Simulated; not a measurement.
# Simulated STM of W(110)-(rectangular two-atom cell)-Bi, hollow site, part 4 of 4

What would an STM show on W(110)-(rectangular two-atom cell)-Bi, hollow site at several biases?

Plane-wave DFT, PBEsol, built-in PAW (the session's first sound run).

So far, work function, upper face (eV): step 2 (relaxing the slab, PBEsol) 4.11; step 3 (band densities for the images, PBEsol) 4.12; step 4 (another functional: hamiltonian.xc = "lda") 4.34; step 5 (another functional: hamiltonian.xc = "pbe") 4.04.

## 7. A changed input

This step: plane-wave DFT, PBEsol, built-in PAW; Tersoff-Hamann images, but for the change named below.

Another changed input: it repeats the earlier run that gave the images with scf.mixing.algorithm to anderson, scf.mixing.beta to 0.5, scf.mixing.ndim to 8 and magnetization to spin_polarized: true; its output block differs too.

input.yaml reads:

```yaml
crystal:
  lattice:
    - [4.4689148571, 0.0, 0.0]
    - [0.0, 3.16, 0.0]
    - [0.0, 0.0, 26.475687073]
  atoms:
    - { symbol: W, position: [0.0, 0.0, 0.3210492697] }
    - { symbol: W, position: [0.5, 0.5, 0.3210492697] }
    - { symbol: W, position: [0.0, 0.5, 0.4054458492] }
    - { symbol: W, position: [0.5, 0.0, 0.4054458492] }
    - { symbol: W, position: [-0.0004629205, 0.0, 0.4886759577] }
    - { symbol: W, position: [0.4995287808, 0.5, 0.4900563686] }
    - { symbol: W, position: [-0.0008115251, 0.5, 0.5706184047] }
    - { symbol: W, position: [0.4992188754, 0.0, 0.5739778218] }
    - { symbol: Bi, position: [0.9992351224, 0.0, 0.6603552527] }
kpoints:
  mp_grid: { grid: [14, 20, 1] }
hamiltonian:
  xc: pbesol
scf:
  occupations: { method: fermi_dirac, width: 0.05 }
  convergence: { dr2_threshold: 1.0e-09 }
  n_extra_bands: 20
  mixing: { algorithm: anderson, beta: 0.5, ndim: 8 }
efield:
  axis: 3
  dipole_correction: true
  ramp_position: 0.97
  ramp_width: 0.06
output:
  band_densities: [{ e_range: [-0.7, 0] }, { e_range: [0, 0.7] }]
  write_potential: true
  write_density: true
  volumetric_format: npy
magnetization:
  spin_polarized: true
```

The run is started by

```bash
$ dft run input.yaml --threads 4 --pin off --max-ram 6144MiB --backend cpu --events-out ev --progress --plain --runs-dir out
```

Numbers of over 12 decimals in the logs are rounded to 6 here.

Output:

```text
[...]
Crystal: 9 atoms, lattice volume = 373.884 Å³
Basis set: ecut = 420 eV, 7301 PW (Γ)
Bands: 84, of which v1, the nominal top of the filled ones, is band 64 counted from 1 (63 counted from 0)
Symmetry: 2 space group operations
[...]
k-points: 88 of 280 (time reversal used)
[...]
SCF iter   1: F=—  HF=-94294.060252 eV  |F-HF|=—  |Δ(HF+E_count)|=         —  Δρ=2.00e-2 (↑2.00e-2 ↓2.00e-2)  dr2=4.21e1  dr2_m=0.00e0  M=0.000 μB ∫|m|=0.000 μB  β_m=0.50  ethr=3.10e-3  p=-0.000 e·Å  D=-3.51e-8 V/Å  ΔV_dip=0.00 eV  dr2_dipole=6.05e-1  V_vac-E_F(+/−)=7.16/7.16 eV  ⟨swp⟩=9.3  Hψ=35613  notcnv=0  defer=255
[...]
spin=Collinear: LDOS preconditioning applied to the charge; magnetization (m = ρ↑ − ρ↓) channel mixes plain (no charge-response kernel on spin).
SCF iter   2: F=—  HF=-94290.439950 eV  |F-HF|=—  |Δ(HF+E_count)|=    3.62e0  Δρ=8.92e-3 (↑8.92e-3 ↓8.92e-3)  dr2=7.16e0  dr2_m=0.00e0  M=0.000 μB ∫|m|=0.000 μB  β_m=0.50  ethr=3.10e-3  p=0.046 e·Å  D=2.21e-2 V/Å  ΔV_dip=-0.58 eV  dr2_dipole=1.63e-1  V_vac-E_F(+/−)=5.49/6.08 eV  ⟨swp⟩=4.0  Hψ=17011  notcnv=0  defer=801  κ⁻¹=1.0e0(r=1)
[...]
SCF iter  15: F=-94289.903970 eV  HF=-94289.903970 eV  |F-HF|=1.16e-9  |Δ(HF+E_count)|=   1.57e-8  Δρ=1.89e-7 (↑1.89e-7 ↓1.89e-7)  dr2=8.65e-10  dr2_m=0.00e0  M=0.000 μB ∫|m|=0.000 μB  ethr=1.00e-12  p=0.067 e·Å  D=3.25e-2 V/Å  ΔV_dip=-0.86 eV  dr2_dipole=1.11e-10  V_vac-E_F(+/−)=4.12/4.99 eV  ⟨swp⟩=15.8  Hψ=35650  notcnv=0
SCF 1 converged in 15 iterations: F = -94289.903970 eV  dr2 = 8.65e-10
[...]
this state was not tested for a lower state beside it, because the mixer in use, unlike msr1, does not test its closes by its own steps (another_mixer; see scf.mixing.algorithm and scf.lower_state_search)
SCF converged after 15 iterations
Magnetization: 0.0000 μB (63.5000 up, 63.5000 down)
Absolute magnetization: 0.0000 μB (∫|ρ↑−ρ↓|)
[...]
Per-site moments (μB) at R_I (Å): [(0.0, 1.128864), (0.0, 1.128864), (0.0, 1.118487), (0.0, 1.128864), (0.0, 1.107089), (0.0, 1.124631), (0.0, 1.107089), (0.0, 1.124631), (0.0, 1.176966)]
Free energy (F): -94289.903970 eV
[...]
Internal energy: -94289.863681 eV  (E = F + TS)
E sigma→0 (E₀):  -94289.883825 eV
Entropy (-TS):   -0.040289 eV (-4.477 meV/atom)
Fermi energy:    5.934522 eV
Dipole field:    D = 0.032559 V/Å  (p = 0.067273 e·Å, saw-weighted, corrected)
Work function:   Φ+ = 4.1248 eV   Φ− = 4.9868 eV
[...]
--- Band table (eV; the first three rows and the last of 176) ---
  k-point 0 ↑: bands = [... 60 lower, 5.1964, 6.0970, 6.3682, 6.6734, 6.9193, 6.9514, 7.2418, 7.4249, ... 16 higher]
  k-point 1 ↑: bands = [... 60 lower, 5.2678, 6.0135, 6.1523, 6.8084, 6.8889, 7.0967, 7.1995, 7.4660, ... 16 higher]
  k-point 2 ↑: bands = [... 60 lower, 5.3768, 5.6332, 5.9827, 6.7901, 7.0643, 7.0997, 7.2240, 7.6320, ... 16 higher]
  k-point 87 ↓: bands = [... 60 lower, 5.6117, 6.3488, 6.7670, 6.8644, 7.8115, 7.8122, 7.8879, 7.9575, ... 16 higher]
--- Band densities, each state counted as filled ---
  window                                       electrons  max residual (eV)  cut levels
  e_range: [-0.7, 0]                 2.050000 + 2.050000             4.6e-6           0
  e_range: [0, 0.7]                  1.882143 + 1.882143             4.6e-4           0
```

Elapsed: 3 min, on 4 threads of Arm Neoverse V1, shared host; peak memory 4.6 GiB.

This step gave:

- energy at zero smearing: -94289.8838 eV
- work function, upper face: 4.125 eV
- work function, lower face: 4.987 eV
- dipole along the normal: 0.06727 e·Å
- decay constant at -0.7 V: 1.203 Å⁻¹
- corrugation at -0.7 V, setpoint from 3 Å, polarised tip: 0.8410 Å
- decay constant at +0.7 V: 1.071 Å⁻¹
- corrugation at +0.7 V, setpoint from 3 Å, polarised tip: 0.3340 Å
- step between the vacuum levels: -0.8620 eV

Tip height over the top atom over a1 and a2. Constant current at the density 9.828e-05 e/Å^3, sample bias -0.7 V.

Values in Å, 12 rows by 16 columns, each cell a mean:
```
3.27 3.25 3.21 3.15 3.06 2.96 2.85 2.76 2.74 2.80 2.90 3.01 3.11 3.18 3.24 3.27
3.24 3.23 3.18 3.12 3.03 2.93 2.82 2.73 2.71 2.77 2.87 2.98 3.08 3.15 3.21 3.24
3.20 3.18 3.13 3.07 2.98 2.87 2.76 2.67 2.65 2.71 2.81 2.93 3.02 3.10 3.16 3.19
3.13 3.11 3.07 3.00 2.91 2.80 2.68 2.60 2.57 2.63 2.74 2.85 2.96 3.04 3.09 3.13
3.07 3.05 3.00 2.93 2.84 2.72 2.61 2.52 2.50 2.56 2.66 2.78 2.89 2.97 3.03 3.06
3.03 3.01 2.96 2.89 2.79 2.68 2.56 2.47 2.45 2.51 2.62 2.74 2.84 2.93 2.99 3.02
3.04 3.02 2.98 2.90 2.81 2.69 2.58 2.49 2.47 2.53 2.63 2.75 2.86 2.94 3.00 3.04
3.10 3.08 3.03 2.96 2.87 2.76 2.64 2.55 2.53 2.59 2.70 2.82 2.92 3.00 3.06 3.09
3.17 3.15 3.10 3.03 2.94 2.84 2.72 2.64 2.61 2.67 2.78 2.89 2.99 3.07 3.13 3.16
3.22 3.20 3.16 3.10 3.01 2.90 2.79 2.70 2.68 2.74 2.85 2.96 3.05 3.13 3.18 3.22
3.26 3.24 3.20 3.14 3.05 2.95 2.84 2.75 2.73 2.79 2.89 3.00 3.10 3.17 3.22 3.25
3.28 3.26 3.22 3.15 3.07 2.97 2.86 2.77 2.75 2.81 2.91 3.02 3.11 3.19 3.24 3.27
```
Columns: a1 from 0 to 0.967; rows upwards: a2 from 0 to 0.958.

Tip height over the top atom over a1 and a2. Constant current at the density 6.152e-05 e/Å^3, sample bias +0.7 V.

Ten even steps from '0' (2.80 Å) to '9' (3.13 Å):
```
999998876554332223345567889999
999998776544322222344567789999
999988776544322222344567788999
999988766543322222334566788999
999887765543221112234556778899
988887765433211111233456778888
888877655432211111223455677888
888777654432110001123445677788
887776654322100000122345667778
877776554321100000112345567777
777766554321100000112345566777
777766544321100000112344566777
777766554321100000112345566777
877776554321100000112345567777
887776654322100000122345667778
888777654432110001123445677788
888877655432211111223455677888
988887765433211111233456778888
999887765543221112234556778899
999988766543322222334566788999
999988776544322222344567788999
999998776544322222344567789999
999998876554332223345567889999
999998876554332223345567889999
```
Columns: a1 from 0 to 0.967; rows upwards: a2 from 0 to 0.958.

```tsv
quantity	this run	earlier run	difference
work function, upper face (eV)	4.125	4.125	-2.0e-4
work function, lower face (eV)	4.987	4.987	2.2e-4
dipole along the normal (e·Å)	0.06727	0.06724	3.3e-5
decay constant at -0.7 V (Å⁻¹)	1.203	1.203	2.4e-6
corrugation at -0.7 V, setpoint from 3 Å (Å)	0.8410	0.8410	1.5e-6
decay constant at +0.7 V (Å⁻¹)	1.071	1.071	1.6e-5
corrugation at +0.7 V, setpoint from 3 Å (Å)	0.3340	0.3340	-3.6e-6
```

Nothing in the table moves by 0.01 in its unit (for the dipole 0.5 % and 5e-5 e·Å). The run took 15 SCF cycles against 14.

## 8. What came out

* work function: 4.12 eV
* filled states, sample bias -0.2 V, setpoint the mean density at 3 Å: corrugation 0.81 Å, highest over Bi
* filled states, sample bias -0.2 V, setpoint the mean density at 4.5 Å: corrugation 0.36 Å, highest over Bi
* filled states, sample bias -0.7 V, setpoint the mean density at 3 Å: corrugation 0.84 Å, highest over Bi
* filled states, sample bias -0.7 V, setpoint the mean density at 4.5 Å: corrugation 0.39 Å, highest over Bi
* filled states, sample bias -1.5 V, setpoint the mean density at 3 Å: corrugation 0.73 Å, highest over Bi
* filled states, sample bias -1.5 V, setpoint the mean density at 4.5 Å: corrugation 0.32 Å, highest over Bi
* empty states, sample bias +0.2 V, setpoint the mean density at 3 Å: corrugation 0.30 Å, highest over Bi
* empty states, sample bias +0.2 V, setpoint the mean density at 4.5 Å: corrugation 0.098 Å, highest over Bi
* empty states, sample bias +0.7 V, setpoint the mean density at 3 Å: corrugation 0.33 Å, highest over Bi
* empty states, sample bias +0.7 V, setpoint the mean density at 4.5 Å: corrugation 0.12 Å, highest over Bi
* empty states, sample bias +1.5 V, setpoint the mean density at 3 Å: corrugation 0.34 Å, highest over Bi
* empty states, sample bias +1.5 V, setpoint the mean density at 4.5 Å: corrugation 0.12 Å, highest over Bi

In words: The bright spots lie over Bi in the filled states and over Bi in the empty states, with corrugations from 0.098 to 0.84 Å. Between 3 and 5 Å the density falls as exp(−2κz) with κ from 1.00 to 1.22 Å⁻¹, so the current drops by a factor of 7.3 to 12 per ångström. The Tersoff-Hamann model takes an s-wave tip and leaves out forces between tip and sample. The in-plane cell was held at the value typed in, not relaxed. Spin-orbit coupling is left out, which matters for the bands of elements this heavy.

[Logs are printed without paths, hosts, clocks, repeated set-up lines and the standing remarks that a program may print on its own settings, such as how far it seeks lower states.]

[Hosts, paths, dates, database ids (printed as entryN), source tags and the programs' standing remarks are cut or masked in the printed files.]
